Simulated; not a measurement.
# Simulated STM of Nb(111), part 2 of 3

Aim: Tersoff-Hamann images and vacuum spectra of Nb(111).

Plane-wave DFT, r2SCAN, built-in PAW (the session's first sound run).

So far, work function, upper face (eV): step 2 (relaxing the slab) 3.79.

## (3) Band densities for the images

This step: plane-wave DFT, r2SCAN, built-in PAW; Tersoff-Hamann images.

In the Tersoff-Hamann model the current follows the density of the states between the Fermi level and the bias, at the tip's place. That density is a faint tail, so the mesh is dense, empty bands are added and converged tightly, and narrow windows give the spectrum.

input.yaml

```yaml
crystal:
  lattice:
    - [4.6669047605, 0.0, 0.0]
    - [-2.3334523802, 4.0416580796, 0.0]
    - [0.0, 0.0, 25.5736514975]
  atoms:
    - { symbol: Nb, position: [0.0, 0.0, 0.3323733414] }
    - { symbol: Nb, position: [0.6666666667, 0.3333333333, 0.36962371] }
    - { symbol: Nb, position: [0.3333333333, 0.6666666667, 0.4068740786] }
    - { symbol: Nb, position: [0.0, 0.0, 0.4391175888] }
    - { symbol: Nb, position: [0.6666666667, 0.3333333333, 0.478244966] }
    - { symbol: Nb, position: [0.3333333333, 0.6666666667, 0.5157803953] }
    - { symbol: Nb, position: [0.0, 0.0, 0.5508483525] }
    - { symbol: Nb, position: [0.6666666667, 0.3333333333, 0.5924391523] }
    - { symbol: Nb, position: [0.3333333333, 0.6666666667, 0.6232616145] }
    - { symbol: Nb, position: [0.0, 0.0, 0.651725439] }
kpoints:
  mp_grid: { grid: [18, 18, 1] }
hamiltonian:
  xc: r2scan
scf:
  occupations: { method: fermi_dirac, width: 0.05 }
  convergence: { dr2_threshold: 1.0e-09 }
  n_extra_bands: 22
efield:
  axis: 3
  dipole_correction: true
  ramp_position: 0.97
  ramp_width: 0.06
output:
  band_densities:
    - { e_range: [-0.05, 0] }
    - { e_range: [-0.4, 0] }
    - { e_range: [-1.2, 0] }
    - { e_range: [0, 0.05] }
    - { e_range: [0, 0.4] }
    - { e_range: [0, 1.2] }
    - { e_range: [-2.0, -1.8] }
    - { e_range: [-1.8, -1.6] }
    - { e_range: [-1.6, -1.4] }
    - { e_range: [-1.4, -1.2] }
    - { e_range: [-1.2, -1.0] }
    - { e_range: [-1.0, -0.8] }
    - { e_range: [-0.8, -0.6] }
    - { e_range: [-0.6, -0.4] }
    - { e_range: [-0.4, -0.2] }
    - { e_range: [-0.2, 0.0] }
    - { e_range: [0.0, 0.2] }
    - { e_range: [0.2, 0.4] }
    - { e_range: [0.4, 0.6] }
    - { e_range: [0.6, 0.8] }
    - { e_range: [0.8, 1.0] }
    - { e_range: [1.0, 1.2] }
    - { e_range: [1.2, 1.4] }
    - { e_range: [1.4, 1.6] }
    - { e_range: [1.6, 1.8] }
    - { e_range: [1.8, 2.0] }
  band_residual_tolerance: 0.0001
  dos: { projected: true, e_range: [-5, 4] }
  write_potential: true
  write_density: true
  volumetric_format: npy
```

On the command line:

```
> dft run input.yaml --threads 4 --pin off --max-ram 6144MiB --backend cpu --events-out ev --progress --plain --runs-dir out
```

Numbers of over 12 decimals in the logs are rounded to 6 here.

What it wrote:

```text
[...]
Crystal: 10 atoms, lattice volume = 482.371 Å³
Basis set: ecut = 500 eV, 12339 PW (Γ), exchange–correlation on 144×144×768 points (64 copies of the dense FFT grid, shifted against one another)
Bands: 87, of which v1, the nominal top of the filled ones, is band 65 counted from 1 (64 counted from 0)
Symmetry: 6 space group operations
[...]
k-points: 37 of 324 (time reversal used)
[...]
SCF iter   1: F=—  HF=-45630.135860 eV  |F-HF|=—  |Δ(HF+E_count)|=         —  Δρ=9.51e-3  dr2=4.69e0  dr2_τ=1.72e-1  ethr=1.77e-3  p=-0.037 e·Å  D=-1.40e-2 V/Å  ΔV_dip=0.36 eV  dr2_dipole=1.86e-1  V_vac-E_F(+/−)=4.15/3.80 eV  ⟨swp⟩=8.9  Hψ=14782  notcnv=0  defer=228
[...]
SCF iter  12: F=-45630.014443 eV  HF=-45630.014443 eV  |F-HF|=6.55e-11  |Δ(HF+E_count)|=   1.12e-9  Δρ=1.04e-7  dr2=1.49e-10  dr2_τ=1.01e-11  ethr=1.00e-12  p=-0.040 e·Å  D=-1.49e-2 V/Å  ΔV_dip=0.38 eV  dr2_dipole=7.52e-12  V_vac-E_F(+/−)=3.81/3.43 eV  ⟨swp⟩=4.0  Hψ=8443  notcnv=0
SCF 1 converged in 12 iterations: F = -45630.014443 eV  dr2 = 1.49e-10
[...]
SCF converged after 12 iterations
an eigenvalue changed by more than its tolerance at an iteration that met the thresholds in force, so the SCF went on 1 time: the last check found none over its tolerance
Free energy (F): -45630.014443 eV
[...]
Internal energy: -45629.896078 eV  (E = F + TS)
E sigma→0 (E₀):  -45629.955260 eV
Entropy (-TS):   -0.118365 eV (-11.837 meV/atom)
Fermi energy:    4.453773 eV
Dipole field:    D = -0.014881 V/Å  (p = -0.039668 e·Å, saw-weighted, corrected)
Work function:   Φ+ = 3.8115 eV   Φ− = 3.4310 eV
[...]
--- Band table (eV; the first three rows and the last of 37) ---
  k-point 0: bands = [... 61 lower, 3.7395, 4.0072, 4.0072, 4.3108, 4.3326, 4.3326, 4.7437, 4.7437, ... 18 higher]
  k-point 1: bands = [... 61 lower, 3.8000, 4.0039, 4.0249, 4.2985, 4.3547, 4.4075, 4.7403, 4.7413, ... 18 higher]
  k-point 2: bands = [... 61 lower, 3.9729, 4.0495, 4.0645, 4.3025, 4.4244, 4.5546, 4.7436, 4.7760, ... 18 higher]
  k-point 36: bands = [... 61 lower, 4.1483, 4.2029, 4.2441, 4.4576, 4.5968, 4.6557, 4.8467, 4.8512, ... 18 higher]
--- Band densities, each state counted as filled ---
  window                                       electrons  max residual (eV)  cut levels
  e_range: [-0.05, 0]                           0.666667             1.6e-6           0
  e_range: [-0.4, 0]                            6.475309             2.2e-6           0
  e_range: [-1.2, 0]                           18.401235             2.2e-6           0
  e_range: [0, 0.05]                            0.419753             1.6e-6           0
  e_range: [0, 0.4]                             4.246914             7.9e-6           0
  e_range: [0, 1.2]                            10.623457             3.6e-5           0
  e_range: [-2, -1.8]                           1.555556             1.5e-6           0
  e_range: [-1.8, -1.6]                         4.012346             1.6e-6           0
  e_range: [-1.6, -1.4]                         3.197531             1.4e-6           0
  e_range: [-1.4, -1.2]                         2.549383             1.7e-6           0
  e_range: [-1.2, -1]                           2.944444             1.5e-6           0
  e_range: [-1, -0.8]                           2.660494             1.4e-6           0
  e_range: [-0.8, -0.6]                         2.660494             1.5e-6           0
  e_range: [-0.6, -0.4]                         3.660494             1.9e-6           0
  e_range: [-0.4, -0.2]                         3.086420             1.5e-6           0
  e_range: [-0.2, 0]                            3.388889             2.2e-6           0
  e_range: [0, 0.2]                             2.487654             7.9e-6           0
  e_range: [0.2, 0.4]                           1.759259             7.4e-6           0
  e_range: [0.4, 0.6]                           1.037037             3.4e-5           0
  e_range: [0.6, 0.8]                           1.993827             3.6e-5           0
  e_range: [0.8, 1]                             1.734568             3.0e-5           0
  e_range: [1, 1.2]                             1.611111             2.7e-5           0
  e_range: [1.2, 1.4]                           1.481481             3.2e-5           0
  e_range: [1.4, 1.6]                           1.487654             1.6e-5           0
  e_range: [1.6, 1.8]                           1.018519             1.8e-5           0
  e_range: [1.8, 2]                             2.462963             5.0e-5           0
```

The job ended after 2.4 min (4 threads of Arm Neoverse V1, shared host; peak memory 3.5 GiB).

The column dr2 measures how far the density is from self-consistency, as an energy; F and HF (Harris–Foulkes) agree once it is small.

Numbers from this step:

- energy at zero smearing: -45629.9553 eV
- work function, upper face: 3.812 eV
- work function, lower face: 3.431 eV
- dipole along the normal: -0.03967 e·Å
- decay constant at -0.05 V: 1.043 Å⁻¹
- decay constant at -0.4 V: 1.049 Å⁻¹
- decay constant at -1.2 V: 1.098 Å⁻¹
- decay constant at +0.05 V: 1.128 Å⁻¹
- decay constant at +0.4 V: 0.9890 Å⁻¹
- decay constant at +1.2 V: 0.9701 Å⁻¹
- step between the vacuum levels: 0.3806 eV

Tip height over the top atom over a1 and a2. Constant current at the density 3.833e-06 e/Å^3, sample bias +0.05 V.

Values in Å, 12 rows by 16 columns, each cell a mean:
```
3.67 3.65 3.61 3.56 3.50 3.44 3.40 3.37 3.38 3.41 3.46 3.52 3.57 3.62 3.65 3.67
3.63 3.60 3.55 3.49 3.42 3.36 3.31 3.30 3.33 3.39 3.45 3.52 3.58 3.62 3.64 3.65
3.56 3.52 3.45 3.38 3.31 3.25 3.22 3.24 3.31 3.38 3.45 3.52 3.56 3.59 3.60 3.60
3.50 3.45 3.38 3.30 3.24 3.19 3.19 3.24 3.32 3.39 3.46 3.51 3.55 3.56 3.56 3.55
3.44 3.39 3.32 3.26 3.22 3.21 3.24 3.30 3.37 3.42 3.47 3.51 3.53 3.53 3.52 3.49
3.42 3.38 3.33 3.30 3.28 3.29 3.32 3.36 3.41 3.45 3.48 3.50 3.51 3.51 3.49 3.46
3.44 3.42 3.40 3.39 3.39 3.40 3.42 3.44 3.47 3.48 3.50 3.50 3.50 3.50 3.48 3.46
3.48 3.48 3.47 3.47 3.47 3.48 3.48 3.49 3.49 3.50 3.50 3.50 3.50 3.50 3.49 3.49
3.55 3.56 3.57 3.56 3.55 3.54 3.53 3.52 3.51 3.50 3.50 3.51 3.51 3.52 3.53 3.54
3.61 3.62 3.62 3.61 3.59 3.56 3.54 3.52 3.50 3.50 3.50 3.51 3.52 3.54 3.57 3.59
3.66 3.66 3.65 3.63 3.59 3.56 3.52 3.49 3.47 3.47 3.48 3.51 3.54 3.58 3.62 3.65
3.68 3.67 3.65 3.61 3.57 3.52 3.48 3.45 3.43 3.44 3.47 3.51 3.56 3.61 3.64 3.67
```
Columns: a1 from 0 to 0.944; rows upwards: a2 from 0 to 0.944.

Tip height over the top atom over a1 and a2. Constant current at the density 1.139e-04 e/Å^3, sample bias +0.4 V.

Ten even steps from '0' (3.42 Å) to '9' (3.59 Å):
```
998765433334567899
987654433344567899
876554433445567888
665544434445566777
554444444444555555
444444444444444444
333334433333333333
233344433322222222
233444433221111112
234444432210000012
344554432100000012
455555432100000123
566665432100001234
677765432100012345
888875432100123457
999875432111234578
999875432222345789
999865432223456899
```
Columns: a1 from 0 to 0.944; rows upwards: a2 from 0 to 0.944.

Tip height over the top atom over a1 and a2. Constant current at the density 1.042e-05 e/Å^3, sample bias -0.05 V.

Values in Å, 12 rows by 16 columns, each cell a mean:
```
3.547 3.540 3.528 3.515 3.503 3.493 3.485 3.482 3.482 3.487 3.495 3.507 3.519 3.532 3.542 3.548
3.534 3.526 3.514 3.502 3.492 3.483 3.478 3.476 3.480 3.487 3.497 3.508 3.520 3.530 3.537 3.539
3.514 3.506 3.497 3.487 3.479 3.473 3.471 3.472 3.479 3.487 3.496 3.506 3.514 3.520 3.522 3.520
3.500 3.493 3.485 3.478 3.472 3.469 3.469 3.472 3.479 3.487 3.495 3.501 3.506 3.508 3.508 3.506
3.488 3.484 3.478 3.474 3.471 3.470 3.472 3.476 3.482 3.487 3.491 3.494 3.496 3.496 3.495 3.493
3.485 3.482 3.479 3.477 3.476 3.477 3.478 3.481 3.485 3.487 3.489 3.490 3.490 3.490 3.489 3.488
3.487 3.488 3.488 3.488 3.488 3.487 3.487 3.487 3.487 3.487 3.487 3.486 3.487 3.487 3.487 3.488
3.496 3.498 3.500 3.500 3.499 3.497 3.493 3.491 3.488 3.487 3.485 3.485 3.486 3.488 3.490 3.492
3.512 3.516 3.518 3.516 3.511 3.505 3.499 3.493 3.489 3.487 3.485 3.487 3.489 3.493 3.498 3.505
3.527 3.531 3.531 3.526 3.518 3.508 3.500 3.493 3.489 3.487 3.487 3.490 3.494 3.501 3.510 3.519
3.545 3.546 3.541 3.531 3.519 3.507 3.498 3.491 3.488 3.487 3.490 3.495 3.503 3.514 3.527 3.538
3.551 3.548 3.540 3.527 3.514 3.502 3.493 3.487 3.486 3.487 3.492 3.501 3.512 3.525 3.537 3.547
```
Columns: a1 from 0 to 0.944; rows upwards: a2 from 0 to 0.944.

Tip height over the top atom over a1 and a2. Constant current at the density 1.151e-04 e/Å^3, sample bias -0.4 V.

Ten even steps from '_' (3.31 Å) to '@' (3.62 Å):
```
@@@@@@%%##****++++++++****##%%@@@@@@
@@@@%%%%##**************##%%%%@@@@@@
%%%%%%######********######%%%%%%%%%%
####################################
******################**************
++******##########******++++++++++++
++++****########****++++============
==++****######****++====----::----==
==++****####****++==--::::....::::--
==++**######**++==--::....__....::--
++****####****++==::..________..::==
++**######**++==--::..______..::--==
**##%%%%##**++==--..________..--==++
##%%%%%%##**++==::....__....::==++**
%%@@@@%%##**++==--::....::--==++**##
@@@@@@%%##**++==--::::::--==++**##%%
@@@@@@%%##**++====----====++**##%%@@
@@@@@@%%##**++++======++++**##%%@@@@
```
Columns: a1 from 0 to 0.944; rows upwards: a2 from 0 to 0.944.

Density over a1 and a2. Constant height 3.5 Å over the top atom, sample bias -1.2 V.

Ten even steps from '_' (1.58 × 1e-4 e/Å³) to '@' (2.81 × 1e-4 e/Å³):
```
@@@@%%##****++++====++++****##%%@@@@
@@%%%%##******++++++******##%%%%@@@@
%%######****************######%%%%%%
**********##########****************
++******############******++++++++++
++++****##########****++++==========
==++++**########**++++==------------
====++**######**++====--::::::::::--
--==++**####**++==--::::........::::
==++**********++==::....______....::
==++********++==--::..________..::--
++****##****++--::..__________..::--
++**####**++==--::..________..::--==
**##%%##**++==--::..______..::--==++
%%%%%%%%**++==--::........::--==++**
@@@@@@%%**++==--::::..::::--==++**%%
@@@@@@%%**++==----::::----==++**%%@@
@@@@@@%%**++++====--====++++**%%@@@@
```
Columns: a1 from 0 to 0.944; rows upwards: a2 from 0 to 0.944.

Local density of states 4 A over the top atom against energy, zero at the Fermi level; values in e/(Å³ eV):

```
energy (eV)  mean over the cell  over Nb (atom 10)
      -1.90              1.1e-5             8.4e-6
      -1.70              1.0e-5             6.6e-6
      -1.50              9.4e-6             9.3e-6
      -1.30              1.4e-5             1.1e-5
      -1.10              3.2e-5             3.0e-5
      -0.90              3.8e-5             3.9e-5
      -0.70              6.0e-5             7.0e-5
      -0.50              4.0e-5             5.3e-5
      -0.30              3.9e-5             4.3e-5
      -0.10              1.6e-4             2.0e-4
      -0.03              7.4e-5             7.8e-5
       0.03              2.5e-5             3.6e-5
       0.10              8.4e-5             1.0e-4
       0.30              1.3e-4             1.4e-4
       0.50              2.0e-4             2.1e-4
       0.70              2.5e-4             2.1e-4
       0.90              1.3e-4             1.5e-4
       1.10              1.1e-4             1.2e-4
       1.30              2.7e-4             2.9e-4
       1.50              1.8e-4             2.8e-4
       1.70              1.0e-4             1.4e-4
       1.90             0.00132            0.00214
```

States from 0 to 0.4 eV. The planar mean of the window's density by height over the top atom:

```
height over the top atom (Å)  planar mean of the window's density (e/Å³)
                        1.50                                     0.00406
                        1.75                                     0.00273
                        2.00                                     0.00181
                        2.25                                     0.00117
                        2.50                                      7.5e-4
                        2.75                                      4.8e-4
                        3.00                                      3.0e-4
                        3.25                                      1.8e-4
                        3.50                                      1.1e-4
                        3.75                                      7.0e-5
                        4.00                                      4.3e-5
                        4.25                                      2.6e-5
                        4.50                                      1.6e-5
                        4.75                                      9.5e-6
                        5.00                                      5.7e-6
                        5.25                                      3.5e-6
                        5.50                                      2.1e-6
                        5.75                                      1.3e-6
                        6.00                                      7.6e-7
                        6.25                                      4.6e-7
                        6.50                                      2.7e-7
                        6.75                                      1.6e-7
                        7.00                                      9.8e-8
```

Projected DOS per atom over height of the atomic layer and energy from the Fermi level. Layers: Nb Nb Nb Nb Nb Nb Nb Nb Nb Nb from below.

Ten even steps from '_' (0.03 states/eV) to '@' (2.88 states/eV), each cell a mean:
```
::----++======--==--
==--==++----==++--==
++----==--::====::==
%%====::::::::==--**
++--::::::::..::::++
::::::__::....::::::
==..--..::....::..--
++..--........--::==
++::..........::----
@@++--==----==--++**
@@++==++++====--++##
++++--::--==--====##
==++----++##----++==
**####****++**++++==
::----::::..::--====
::--==--::::--====--
::==++++==--======::
..::--========----::
__..::::------::....
____________________
____________________
____________________
```
Columns: height of the atomic layer (Å) from 8.5 to 16.7 (not evenly spaced); rows upwards: energy from the Fermi level (eV) from -4.97 to 3.64.

Band density in the ca plane at fractional y = 0.000, with atoms of Nb within 0.2 Å of it.

Values in units of 1e-2 Å⁻³, 7 rows by 16 columns, each cell a mean:
```
0.0 0.2 1.3 1.3 0.3 0.9 0.4 0.2 0.8 0.3 0.6 0.9 0.2 0.0 0.0 0.0
0.0 0.1 0.6 0.6 0.2 0.5 0.3 0.3 0.4 0.2 0.3 0.4 0.1 0.0 0.0 0.0
0.0 0.0 0.2 0.2 0.2 0.2 0.2 0.2 0.2 0.1 0.2 0.2 0.1 0.0 0.0 0.0
0.0 0.0 0.1 0.1 0.2 0.1 0.1 0.1 0.1 0.1 0.1 0.1 0.1 0.0 0.0 0.0
0.0 0.0 0.2 0.3 0.2 0.2 0.2 0.2 0.2 0.1 0.2 0.2 0.1 0.0 0.0 0.0
0.0 0.1 0.8 0.9 0.2 0.6 0.4 0.3 0.5 0.2 0.3 0.6 0.1 0.0 0.0 0.0
0.0 0.2 1.4 1.5 0.4 0.9 0.4 0.2 0.8 0.3 0.7 1.0 0.3 0.0 0.0 0.0
```
Columns run along c (16.0 Å, from fractional 0.22 to 0.85 of the cell), rows up along a (4.7 Å). Atoms in or near the plane, at fractional coordinates: Nb at (0.33, 0.00), Nb at (0.44, 0.00), Nb at (0.55, 0.00), Nb at (0.65, 0.00).

Band density in the ca plane at fractional y = 0.000, with atoms of Nb within 0.2 Å of it.

Ten steps, logarithmic in the rise over the least value, from '0' (0.00 Å⁻³) to '9' (0.21 Å⁻³), each cell a mean:
```
01235799999877888765677887778888875321000000
00124578987665687655566776566787654321000000
00123457765555566555555654445566543210000000
00112345655444555555555544444555432210000000
00012334555555455555555444444444432110000000
00012234445555444445554445555444332110000000
00012234445555444455554444554444332110000000
00012345555444555555555544444444432110000000
00112356665545556555555554444555433210000000
00123467876555677655556665555677543211000000
01235789988766788765667887677788765321000000
01236899999877888865678888889888985421000000
```
Columns run along c (16.0 Å, from fractional 0.22 to 0.85 of the cell), rows up along a (4.7 Å). Atoms in or near the plane, at fractional coordinates: Nb at (0.33, 0.00), Nb at (0.44, 0.00), Nb at (0.55, 0.00), Nb at (0.65, 0.00).

Band density in the ca plane at fractional y = 0.000, with atoms of Nb within 0.2 Å of it.

Values in Å⁻³, 7 rows by 16 columns, each cell a mean:
```
0.00 0.04 0.28 0.27 0.12 0.19 0.12 0.10 0.21 0.16 0.22 0.29 0.07 0.01 0.00 0.00
0.00 0.02 0.10 0.12 0.06 0.08 0.07 0.07 0.09 0.06 0.09 0.11 0.02 0.00 0.00 0.00
0.00 0.01 0.04 0.06 0.06 0.05 0.06 0.07 0.05 0.05 0.07 0.04 0.01 0.00 0.00 0.00
0.00 0.01 0.03 0.06 0.08 0.05 0.06 0.08 0.05 0.06 0.08 0.04 0.01 0.00 0.00 0.00
0.00 0.01 0.05 0.07 0.06 0.06 0.06 0.07 0.06 0.05 0.07 0.05 0.02 0.00 0.00 0.00
0.00 0.02 0.14 0.16 0.07 0.11 0.08 0.07 0.12 0.07 0.12 0.16 0.03 0.00 0.00 0.00
0.00 0.05 0.33 0.31 0.15 0.21 0.15 0.12 0.24 0.20 0.27 0.33 0.09 0.01 0.00 0.00
```
Columns run along c (16.0 Å, from fractional 0.22 to 0.85 of the cell), rows up along a (4.7 Å). Atoms in or near the plane, at fractional coordinates: Nb at (0.33, 0.00), Nb at (0.44, 0.00), Nb at (0.55, 0.00), Nb at (0.65, 0.00).

By hand: a state at energy E under a flat barrier decays with κ = 0.512 √(barrier in eV) Å⁻¹. For the window at +0.05 V the mean barrier is 3.81 − (+0.03) = 3.79 eV, so κ = 1.00 Å⁻¹ for states at the zone centre; the fit gives 1.13 Å⁻¹. It is larger, as for states with momentum along the surface, which decay faster.

Over the biases and setpoints the corrugation runs from 0.085 to 0.51 Å.

(Part 2 of 3 ends here.)

[Logs are printed without paths, hosts, clocks, repeated set-up lines and the standing remarks that a program may print on its own settings, such as how far it seeks lower states.]

[Hosts, paths, dates, database ids (printed as entryN), source tags and the programs' standing remarks are cut or masked in the printed files.]
